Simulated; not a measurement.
# A GaN/AlN heterostructure: alignment and tunnelling, part 3 of 5

Aim: the band alignment of GaN/AlN and what a thin layer of the second crystal passes. The lead is GaN zinc blende(111) and the layer set into it AlN zinc blende(111), on a common net of side 3.217 Å (+0.0 % and +3.4 % against typed lattice constants near PBE's). Layer spacings come from each crystal relaxed along the normal on that net, and the joins take bond lengths estimated from both crystals. The first steps treat the bulk crystals alone. LDA has lattice constants of its own, so the true strain differs. A measured valence offset exists (0.60 eV, GaN higher) and is compared at the end.

LDA DFT, plane waves, PAW files (the session's first sound run).

So far, slowest decay in the lead, at its filling level (Å⁻¹): step 6 (transmission through the layer, stack GaN 14 / AlN 4 …) 0.127.

### 7. Transmission through the layer, stack GaN 14 / AlN 6, barrier thickness 7.41 Å

Level of this step: LDA DFT, plane waves, PAW files; ballistic transmission by layer matching, the first crystal as both leads.

System of this step: GaN (14) / AlN (6). The cell holds 20 atoms: 10 N, 7 Ga and 3 Al. Its edges and angles: a = 3.217 Å, b = 3.217 Å, c = 25.301 Å, α = 93.6°, β = 86.4°, γ = 120.0°. Regions: 0: GaN, 14 atoms (7 N and 7 Ga); 1: AlN, 6 atoms (3 N and 3 Al). The structure's axis is c.

A thicker layer on the same net, with the same lead.

input.yaml reads:

```yaml
crystal:
  lattice:
    - [3.217, 0.0, 0.0]
    - [-1.6085, 2.786003724, 0.0]
    - [1.6085, -0.928667908, 25.2332240125]
  atoms:
    - { symbol: "N", position: [0.0, 0.0, 0.0] }
    - { symbol: Ga, position: [0.3252090201, 0.6747909799, 0.0243729396] }
    - { symbol: "N", position: [0.2996675943, 0.7003324057, 0.1009972171] }
    - { symbol: Ga, position: [0.6248766144, 0.3751233856, 0.1253701567] }
    - { symbol: "N", position: [0.5993351886, 0.4006648114, 0.2019944342] }
    - { symbol: Ga, position: [-0.0754557913, 0.0754557913, 0.2263673738] }
    - { symbol: "N", position: [-0.1009972171, 0.1009972171, 0.3029916512] }
    - { symbol: Ga, position: [0.224211803, 0.775788197, 0.3273645909] }
    - { symbol: "N", position: [0.1986703772, 0.8013296228, 0.4039888683] }
    - { symbol: Ga, position: [0.5238793974, 0.4761206026, 0.4283618079] }
    - { symbol: "N", position: [0.4983379715, 0.5016620285, 0.5049860854] }
    - { symbol: Ga, position: [-0.1764530083, 0.1764530083, 0.529359025] }
    - { symbol: "N", position: [-0.2019944342, 0.2019944342, 0.6059833025] }
    - { symbol: Ga, position: [0.123214586, 0.876785414, 0.6303562421] }
    - { symbol: "N", position: [0.0979117075, 0.9020882925, 0.7062648775] }
    - { symbol: Al, position: [0.4236195509, 0.5763804491, 0.7291413472] }
    - { symbol: "N", position: [0.3986873208, 0.6013126792, 0.8039380376] }
    - { symbol: Al, position: [-0.2756048358, 0.2756048358, 0.8268145074] }
    - { symbol: "N", position: [-0.3005370659, 0.3005370659, 0.9016111978] }
    - { symbol: Al, position: [0.0251707775, 0.9748292225, 0.9244876675] }
kpoints:
  mp_grid: { grid: [12, 12, 1] }
scf:
  occupations: { method: fixed }
  max_iter: 120
hamiltonian:
  xc: lda
output:
  eigenvalues: true
  transmission:
    leads: [[6, 8]]
    kpoints: [[0.0, 0.0]]
    e_range: [-1.5, 3.6]
    de: 0.06
  write_potential: true
  write_density: true
  volumetric_format: npy
  elf: true
```

Command:

```
dft run input.yaml --threads 4 --pin off --max-ram 16384MiB --backend cpu --events-out ev --progress --plain --runs-dir out
```

Numbers of over 12 decimals in the logs are rounded to 6 here.

The program printed:

```text
Warning: crystal.symmetry: narrowed to the stabiliser of the k-point mesh — unitary ops 6 → 2; excluded 4 operations that carry a point of the 12×12×1 mesh (shift [0, 0, 0]) off the mesh (the run samples exactly the mesh kpoints.mp_grid names, as under crystal.symmetry.detect: false, and its converged state has the mesh's symmetry, not the crystal's; ε∞, the Born charges and the force constants of a linear response (`dielectric:` by the response, `phonons.method: dfpt`) are averaged over those of the crystal's operations that the state keeps within a tolerance, where `mesh_tensors`, `unaveraged_element` or `gamma_mean_max_change_ev_ang2` stands beside them; [rest of the remark cut]
[...]
Crystal: 20 atoms, lattice volume = 226.155 Å³
Basis set: ecut = 420 eV, 4525 PW (Γ)
Bands: 95, of which v1, the nominal top of the filled ones, is band 75 counted from 1 (74 counted from 0)
Symmetry: 2 space group operations
k-points: 43 of 144 (time reversal used)
[...]
SCF iter   1: F=—  HF=-31243.517834 eV  |F-HF|=—  |Δ(HF+E_count)|=         —  Δρ=1.20e-2  dr2=3.52e-1  ethr=1.77e-3  ⟨swp⟩=4.7  Hψ=13234  notcnv=0  defer=738
[...]
SCF iter   8: F=-31243.413981 eV  HF=-31243.413981 eV  |F-HF|=1.50e-8  |Δ(HF+E_count)|=   9.26e-8  Δρ=3.21e-6  dr2=2.76e-8  ethr=6.67e-11  ⟨swp⟩=14.3  Hψ=20765  notcnv=0
SCF 1 converged in 8 iterations: F = -31243.413981 eV  dr2 = 2.76e-8
[...]
transmission: 4 of 34 steps passed
transmission: 12 of 34 steps passed
[...]
transmission: 34 of 34 steps passed
SCF converged after 8 iterations
Free energy (F): -31243.413981 eV
[...]
Internal energy: -31243.413981 eV  (E = F + TS)
E sigma→0 (E₀):  -31243.413981 eV
Fermi energy:    8.606745 eV
[...]
--- Band table (eV; the first three rows and the last of 43) ---
  k-point 0: bands = [... 71 lower, 8.4085, 8.5507, 8.5507, 8.6067, 10.5483, 11.2515, 11.5292, 12.3185, ... 16 higher]
  k-point 1: bands = [... 71 lower, 8.2494, 8.3426, 8.4913, 8.5628, 11.1060, 11.6321, 11.9002, 12.6278, ... 16 higher]
  k-point 2: bands = [... 71 lower, 8.0342, 8.1504, 8.3176, 8.3840, 12.0145, 12.3518, 12.6355, 13.1341, ... 16 higher]
  k-point 42: bands = [... 71 lower, 7.2378, 7.3835, 7.5885, 7.7064, 11.3100, 12.1221, 12.1614, 13.0926, ... 16 higher]
--- Transmission ---
  basis      : 85 plane waves across, 34 finite elements along
  points     : 1, as listed
[...]
channels       : 0.000000e0 a spin
[...]
slowest decay  : 0.1266 /Å at (0.0000, 0.0000)
  junction   : crystal 0 to crystal 0, 8.92 to 31.60 Å
    transmission   : 0.000000e0 a spin
[...]
```

Run time: 38 s. Hardware: 4 threads of Arm Neoverse V1, shared host; peak memory 1.1 GiB.

This step gave:

- free energy: -31243.4140 eV
- Fermi energy: 8.607 eV
- gap on the k-mesh: 1.942 eV
- potential step in the lower lead: 28.9 meV

One spin. Table of transmission, mean over the listed wavevectors by energy, zero at the highest filled level on the SCF mesh:

energy (eV), transmission, mean over the listed wavevectors and a bar:
```
   -1.380      0.730 ###########################
   -1.200      0.652 ########################
   -1.020      0.590 ######################
   -0.780      0.499 ##################
   -0.600      0.435 ################
   -0.420      0.375 ##############
   -0.180      0.287 ##########
    0.000      0.190 #######
    0.180      0.000 
    0.420      0.000 
    0.600      0.000 
    0.780      0.000 
    1.020      0.000 
    1.200      0.000 
    1.380      0.000 
    1.620      0.000 
    1.800      0.035 #
    1.980      0.145 #####
    2.220      0.247 #########
    2.400      0.322 ############
    2.580      0.403 ###############
    2.820      0.517 ###################
    3.000      0.601 ######################
    3.180      0.678 #########################
    3.420      0.766 ############################
    3.600      0.823 ##############################
```

ELF in the ca plane at fractional y = 0.000, with atoms of N and Al within 0.2 Å of it. It is the smooth field of the valence electrons, not physical close to the nuclei.

Values, 5 rows by 16 columns, each cell a mean:
```
0.68 0.19 0.06 0.06 0.12 0.09 0.24 0.67 0.66 0.07 0.13 0.08 0.16 0.18 0.38 0.69
0.42 0.18 0.41 0.23 0.12 0.20 0.26 0.73 0.57 0.11 0.22 0.09 0.17 0.14 0.43 0.79
0.21 0.26 0.68 0.34 0.20 0.34 0.12 0.28 0.23 0.40 0.70 0.23 0.10 0.19 0.29 0.57
0.54 0.18 0.48 0.29 0.17 0.31 0.13 0.23 0.20 0.50 0.81 0.33 0.08 0.12 0.09 0.18
0.60 0.20 0.10 0.10 0.11 0.17 0.25 0.69 0.44 0.27 0.61 0.22 0.09 0.16 0.15 0.22
```
Columns run along c (16.0 Å, from fractional 0.00 to 0.63 of the cell), rows up along a (3.2 Å).

Valence density in the ca plane at fractional y = 0.000, with atoms of N and Al within 0.2 Å of it. It is the smooth field of the valence electrons, not physical close to the nuclei.

Values in e/Å³, 5 rows by 16 columns, each cell a mean:
```
 2  0  0  0  0 10  3  2  1  0  0  0  0  1  0  1
 0  0  0  0  0  1  1  1  1  0  0  0  0  2  1  1
 0  0  1  0  0  0  0  0  1  0  1  0  0  0  0  1
 1  0  0  0  0  0  0  0  1  1  1  0  0  0  0  2
 2  0  0  0  0  2  1  1  1  0  0  0  0  0  0  1
```
Columns run along c (16.0 Å, from fractional 0.00 to 0.63 of the cell), rows up along a (3.2 Å).

Electrostatic potential energy in the ca plane at fractional y = 0.000, with atoms of N and Al within 0.2 Å of it. With pseudopotentials it is smooth inside the atoms' cores, unlike the true potential.

Values in eV, 5 rows by 16 columns, each cell a mean:
```
 -6  13  13  12   8 -12  -7 -13   0  13  12  11   6 -10   6   3
  6  10  11  10  11  -4   0  -1   4  12  12  11   5 -13   3  -6
  2   7   8   7  12  11  11   6  -7   8   6  12  11   2   9   4
  5  10  10   9  12   9  10   6 -11   5  -7  11  13  11  11  -6
 -9  13  13  11  10  -8  -1   3   3  11   9  12  11   7  10  -4
```
Columns run along c (16.0 Å, from fractional 0.00 to 0.63 of the cell; values clipped at the 3rd and 97th percentile), rows up along a (3.2 Å).

At the listed wavevectors the lead's channels close after +0.12 eV and open again at +1.80 eV (grid energies). At +2.00 eV, 0.2 eV over the upper of these grid energies, the mean transmission is 0.15, and at -0.08 eV it is 0.24. In the worse lead the potential repeats within 29 meV, which the program flags as too much for a lead, so a field runs through the lead, as a polar stacking gives, or the lead is short.

### 8. T(E) of the stack, stack GaN 14 / AlN 10, barrier thickness 12.34 Å

System of this step: GaN (14) / AlN (10). The cell holds 24 atoms: 12 N, 7 Ga and 5 Al. Cell: a = 3.217 Å, b = 3.217 Å, c = 30.162 Å, α = 90.0°, β = 90.0°, γ = 120.0°. Regions: 0: GaN, 14 atoms (7 N and 7 Ga); 1: AlN, 10 atoms (5 N and 5 Al). The structure's axis is c.

A thicker layer on the same net, with the same lead.

input.yaml reads:

```yaml
crystal:
  lattice:
    - [3.217, 0.0, 0.0]
    - [-1.6085, 2.786003724, 0.0]
    - [0.0, 0.0, 30.162441473]
  atoms:
    - { symbol: "N", position: [0.0, 0.0, 0.0] }
    - { symbol: Ga, position: [0.3333333333, 0.6666666667, 0.0203898562] }
    - { symbol: "N", position: [0.3333333333, 0.6666666667, 0.0844920132] }
    - { symbol: Ga, position: [0.6666666667, 0.3333333333, 0.1048818695] }
    - { symbol: "N", position: [0.6666666667, 0.3333333333, 0.1689840264] }
    - { symbol: Ga, position: [0.0, 0.0, 0.1893738827] }
    - { symbol: "N", position: [0.0, 0.0, 0.2534760396] }
    - { symbol: Ga, position: [0.3333333333, 0.6666666667, 0.2738658959] }
    - { symbol: "N", position: [0.3333333333, 0.6666666667, 0.3379680528] }
    - { symbol: Ga, position: [0.6666666667, 0.3333333333, 0.3583579091] }
    - { symbol: "N", position: [0.6666666667, 0.3333333333, 0.422460066] }
    - { symbol: Ga, position: [0.0, 0.0, 0.4428499223] }
    - { symbol: "N", position: [0.0, 0.0, 0.5069520792] }
    - { symbol: Ga, position: [0.3333333333, 0.6666666667, 0.5273419355] }
    - { symbol: "N", position: [0.3333333333, 0.6666666667, 0.5908454023] }
    - { symbol: Al, position: [0.6666666667, 0.3333333333, 0.6099833453] }
    - { symbol: "N", position: [0.6666666667, 0.3333333333, 0.6725565838] }
    - { symbol: Al, position: [0.0, 0.0, 0.6916945268] }
    - { symbol: "N", position: [0.0, 0.0, 0.7542677653] }
    - { symbol: Al, position: [0.3333333333, 0.6666666667, 0.7734057083] }
    - { symbol: "N", position: [0.3333333333, 0.6666666667, 0.8359789468] }
    - { symbol: Al, position: [0.6666666667, 0.3333333333, 0.8551168898] }
    - { symbol: "N", position: [0.6666666667, 0.3333333333, 0.9176901283] }
    - { symbol: Al, position: [0.0, 0.0, 0.9368280713] }
kpoints:
  mp_grid: { grid: [12, 12, 1] }
scf:
  occupations: { method: fixed }
  max_iter: 120
hamiltonian:
  xc: lda
output:
  eigenvalues: true
  transmission:
    leads: [[6, 8]]
    kpoints: [[0.0, 0.0]]
    e_range: [-1.5, 3.6]
    de: 0.06
  write_potential: true
  write_density: true
  volumetric_format: npy
```

The program printed:

```text
[...]
Crystal: 24 atoms, lattice volume = 270.333 Å³
Basis set: ecut = 420 eV, 5345 PW (Γ)
Bands: 107, of which v1, the nominal top of the filled ones, is band 83 counted from 1 (82 counted from 0)
Symmetry: 6 space group operations
[...]
k-points: 19 of 144 (time reversal used)
[...]
k-point 18: bands = [... 79 lower, 6.3717, 6.6367, 6.6451, 6.6572, 13.4552, 13.4762, 13.5635, 13.6867, ... 20 higher]
--- Transmission ---
  basis      : 85 plane waves across, 40 finite elements along
  points     : 1, as listed
[...]
channels       : 0.000000e0 a spin
[...]
slowest decay  : 0.1267 /Å at (0.0000, 0.0000)
  junction   : crystal 0 to crystal 0, 8.92 to 36.53 Å
    transmission   : 0.000000e0 a spin
[...]
[key lines of the parts left out:]
SCF converged after 8 iterations
Free energy (F): -33022.767242 eV
Fermi energy:    8.309894 eV
```

Wall time 26 s (4 threads); peak memory 1.1 GiB.

One spin. Transmission, mean over the listed wavevectors against energy, zero at the highest filled level on the SCF mesh:

| energy (eV) | transmission, mean over the listed wavevectors |
| --- | --- |
| -1.380 | 0.994 |
| -1.320 | 0.998 |
| -1.200 | 0.950 |
| -1.020 | 0.749 |
| -0.780 | 0.405 |
| -0.600 | 0.244 |
| -0.420 | 0.147 |
| -0.180 | 0.0740 |
| 0.000 | 0.0390 |
| 0.180 | 0.00393 |
| 0.420 | 0 |
| 0.600 | 0 |
| 0.780 | 0 |
| 1.020 | 0 |
| 1.200 | 0 |
| 1.380 | 0 |
| 1.620 | 0 |
| 1.800 | 3.6e-4 |
| 1.980 | 0.0169 |
| 2.220 | 0.0402 |
| 2.400 | 0.0708 |
| 2.580 | 0.128 |
| 2.820 | 0.291 |
| 3.000 | 0.519 |
| 3.180 | 0.804 |
| 3.420 | 0.999 |
| 3.600 | 0.937 |

At the listed wavevectors the lead's channels close after +0.18 eV and open again at +1.80 eV (grid energies). At +2.00 eV, 0.2 eV over the upper of these grid energies, the mean transmission is 0.019, and at -0.02 eV it is 0.043. In the worse lead the potential repeats within 40 meV, which the program flags as too much for a lead, so a field runs through the lead, as a polar stacking gives, or the lead is short.

### 9. T(E) of the stack, stack GaN 14 / AlN 12, barrier thickness 14.81 Å

System of this step: GaN (14) / AlN (12). The cell holds 26 atoms: 13 N, 7 Ga and 6 Al. Cell: a = 3.217 Å, b = 3.217 Å, c = 32.680 Å, α = 92.8°, β = 87.2°, γ = 120.0°. Regions: 0: GaN, 14 atoms (7 N and 7 Ga); 1: AlN, 12 atoms (6 N and 6 Al). The structure's axis is c.

A thicker layer on the same net, with the same lead.

input.yaml reads:

```yaml
crystal:
  lattice:
    - [3.217, 0.0, 0.0]
    - [-1.6085, 2.786003724, 0.0]
    - [1.6085, -0.928667908, 32.6270502033]
  atoms:
    - { symbol: "N", position: [0.0, 0.0, 0.0] }
    - { symbol: Ga, position: [0.3270501231, 0.6729498769, 0.0188496307] }
    - { symbol: "N", position: [0.3072968045, 0.6927031955, 0.0781095866] }
    - { symbol: Ga, position: [0.6343469276, 0.3656530724, 0.0969592172] }
    - { symbol: "N", position: [0.6145936089, 0.3854063911, 0.1562191732] }
    - { symbol: Ga, position: [-0.0583562679, 0.0583562679, 0.1750688038] }
    - { symbol: "N", position: [-0.0781095866, 0.0781095866, 0.2343287598] }
    - { symbol: Ga, position: [0.2489405365, 0.7510594635, 0.2531783904] }
    - { symbol: "N", position: [0.2291872179, 0.7708127821, 0.3124383464] }
    - { symbol: Ga, position: [0.556237341, 0.443762659, 0.331287977] }
    - { symbol: "N", position: [0.5364840223, 0.4635159777, 0.390547933] }
    - { symbol: Ga, position: [-0.1364658545, 0.1364658545, 0.4093975636] }
    - { symbol: "N", position: [-0.1562191732, 0.1562191732, 0.4686575196] }
    - { symbol: Ga, position: [0.1708309499, 0.8291690501, 0.4875071502] }
    - { symbol: "N", position: [0.1512621199, 0.8487378801, 0.5462136403] }
    - { symbol: Al, position: [0.4786980247, 0.5213019753, 0.5639059258] }
    - { symbol: "N", position: [0.459415848, 0.540584152, 0.621752456] }
    - { symbol: Al, position: [-0.2131482471, 0.2131482471, 0.6394447414] }
    - { symbol: "N", position: [-0.2324304239, 0.2324304239, 0.6972912716] }
    - { symbol: Al, position: [0.095005481, 0.904994519, 0.7149835571] }
    - { symbol: "N", position: [0.0757233042, 0.9242766958, 0.7728300873] }
    - { symbol: Al, position: [0.4031592091, 0.5968407909, 0.7905223727] }
    - { symbol: "N", position: [0.3838770324, 0.6161229676, 0.8483689029] }
    - { symbol: Al, position: [-0.2886870628, 0.2886870628, 0.8660611884] }
    - { symbol: "N", position: [-0.3079692395, 0.3079692395, 0.9239077186] }
    - { symbol: Al, position: [0.0194666653, 0.9805333347, 0.941600004] }
kpoints:
  mp_grid: { grid: [12, 12, 1] }
scf:
  occupations: { method: fixed }
  max_iter: 120
hamiltonian:
  xc: lda
output:
  eigenvalues: true
  dos: { projected: true, e_range: [-5, 7], de: 0.05 }
  transmission:
    leads: [[6, 8]]
    kpoints: [[0.0, 0.0]]
    e_range: [-1.5, 3.6]
    de: 0.06
  write_potential: true
  write_density: true
  volumetric_format: npy
checkpoint:
  write: b12.run
  compress: false
  write_wavefunctions: false
```

The program printed:

```text
[...]
Crystal: 26 atoms, lattice volume = 292.422 Å³
Basis set: ecut = 420 eV, 5803 PW (Γ)
Bands: 113, of which v1, the nominal top of the filled ones, is band 87 counted from 1 (86 counted from 0)
Symmetry: 2 space group operations
k-points: 43 of 144 (time reversal used)
[...]
k-point 42: bands = [... 83 lower, 7.0386, 7.0716, 7.2274, 7.3102, 10.6854, 11.2139, 11.5954, 12.0897, ... 22 higher]
--- Transmission ---
  basis      : 85 plane waves across, 42 finite elements along
  points     : 1, as listed
[...]
channels       : 0.000000e0 a spin
[...]
slowest decay  : 0.1267 /Å at (0.0000, 0.0000)
  junction   : crystal 0 to crystal 0, 8.92 to 39.00 Å
    transmission   : 0.000000e0 a spin
[...]
[key lines of the parts left out:]
SCF converged after 8 iterations
Free energy (F): -33912.443813 eV
Fermi energy:    8.200785 eV
```

Run time: 68 s. Hardware: 4 threads; peak memory 1.5 GiB.

At the listed wavevectors the lead's channels close after +0.18 eV and open again at +1.86 eV (grid energies). At +2.06 eV, 0.2 eV over the upper of these grid energies, the mean transmission is 0.0084, and at -0.02 eV it is 0.019. In the worse lead the potential repeats within 44 meV, which the program flags as too much for a lead, so a field runs through the lead, as a polar stacking gives, or the lead is short.

### 10. Side by side

Times are for 4 threads of Arm Neoverse V1, shared host. The series side by side:

| no. | barrier thickness (Å) | potential step in the lower lead (meV) | time | memory (GiB) |
| --- | --- | --- | --- | --- |
| 1 | 4.95 | 21 | 15 s | 0.79 |
| 2 | 7.41 | 28.9 | 38 s | 1.1 |
| 3 | 12.34 | 40.2 | 26 s | 1.1 |
| 4 | 14.81 | 44.4 | 68 s | 1.5 |

The runs together. Transmission, mean over the listed wavevectors against energy, zero at the highest filled level on the SCF mesh:

| energy (eV) | 4.95 | 7.41 | 12.34 | 14.81 |
| --- | --- | --- | --- | --- |
| -1.380 | 0.715 | 0.730 | 0.994 | 0.832 |
| -1.200 | 0.693 | 0.652 | 0.950 | 0.965 |
| -1.020 | 0.712 | 0.590 | 0.749 | 0.971 |
| -0.780 | 0.690 | 0.499 | 0.405 | 0.442 |
| -0.600 | 0.647 | 0.435 | 0.244 | 0.200 |
| -0.420 | 0.603 | 0.375 | 0.147 | 0.0932 |
| -0.180 | 0.519 | 0.287 | 0.0740 | 0.0362 |
| 0.000 | 0.377 | 0.190 | 0.0390 | 0.0168 |
| 0.180 | 0 | 0 | 0.00393 | 0.00222 |
| 0.420 | 0 | 0 | 0 | 0 |
| 0.600 | 0 | 0 | 0 | 0 |
| 0.780 | 0 | 0 | 0 | 0 |
| 1.020 | 0 | 0 | 0 | 0 |
| 1.200 | 0 | 0 | 0 | 0 |
| 1.380 | 0 | 0 | 0 | 0 |
| 1.620 | 0 | 0 | 0 | 0 |
| 1.800 | 0.177 | 0.0346 | 3.6e-4 | 0 |
| 1.980 | 0.390 | 0.145 | 0.0169 | 0.00580 |
| 2.220 | 0.523 | 0.247 | 0.0402 | 0.0156 |
| 2.400 | 0.592 | 0.322 | 0.0708 | 0.0317 |
| 2.580 | 0.648 | 0.403 | 0.128 | 0.0697 |
| 2.820 | 0.708 | 0.517 | 0.291 | 0.233 |
| 3.000 | 0.742 | 0.601 | 0.519 | 0.572 |
| 3.180 | 0.766 | 0.678 | 0.804 | 0.956 |
| 3.420 | 0.780 | 0.766 | 0.999 | 0.896 |
| 3.600 | 0.774 | 0.823 | 0.937 | 0.781 |

### 11. Band offsets

This step: Band offsets by the line-up of averaged potentials, LDA DFT, plane waves, PAW files.

The middles of both crystals in the thickest stack are taken as bulk-like. The averaged potential there ties each bulk run's band edges to one scale.

align.yaml reads:

```yaml
offset:
  left: { bulk: { run: GaN.run }, window: [5.725, 10.822], period: 2.5485 }
  right: { bulk: { run: AlN.run }, window: [22.143, 27.073], period: 2.4646 }
  interface: { run: b12.run, axis: 3 }
```

Command:

```
dft align-bands align.yaml -- --threads 4 --pin off
```

The program printed:

```text
valence offset -0.751 eV, conduction offset +0.502 eV (right less left)
  left: levels by lda on the potential of lda; from 5.72 to 10.82 Å its average varies by 0.0885 eV and climbs by -0.0885; the bulk's density to 0.00 %
  right: levels by lda on the potential of lda; from 22.14 to 27.07 Å its average varies by 0.1113 eV and climbs by +0.1113; the bulk's density to 0.00 %
  line-up +0.2083 eV
  of the cell's run: the potential's macroscopic average varies by 0.0885 eV from 5.725 to 10.822 Å, more than 0.03 eV: the crystal is too thin there to have an interior, or the window reaches out of it, or the period is not the layers'; the potential's macroscopic average varies by 0.1113 eV from 22.143 to 27.073 Å, more than 0.03 eV: the crystal is too thin there to have an interior, or the window reaches out of it, or the period is not the layers'
```

Run time: 0.1 s. Hardware: 4 threads.

This step gave:

```
valence-band offset                            : -0.7508 eV
conduction-band offset                         : 0.5019 eV
line-up of the mean potentials                 : 0.2083 eV
climb of the potential across the left window  : -0.08850 eV
climb of the potential across the right window : 0.1113 eV
```

The valence offset is -0.75 eV. The program warns that the averaged potential varies by up to 0.11 eV inside a window, over its limit of 0.03 eV, so these middles are not quite bulk-like. The climbs have opposite signs, a built-in field, so the offset depends on where the windows lie. By hand: the valence edge lies +4.299 eV from the mean potential in the first crystal and +3.340 eV in the second, and the means differ by +0.208 eV across the join, so the offset is (+3.340) − (+4.299) + (+0.208) = -0.751 eV.

[end of part 3 of 5]

[Logs are printed without paths, hosts, clocks, repeated set-up lines and the standing remarks that a program may print on its own settings, such as how far it seeks lower states.]

[Hosts, paths, dates, database ids (printed as entryN), source tags and the programs' standing remarks are cut or masked in the printed files.]
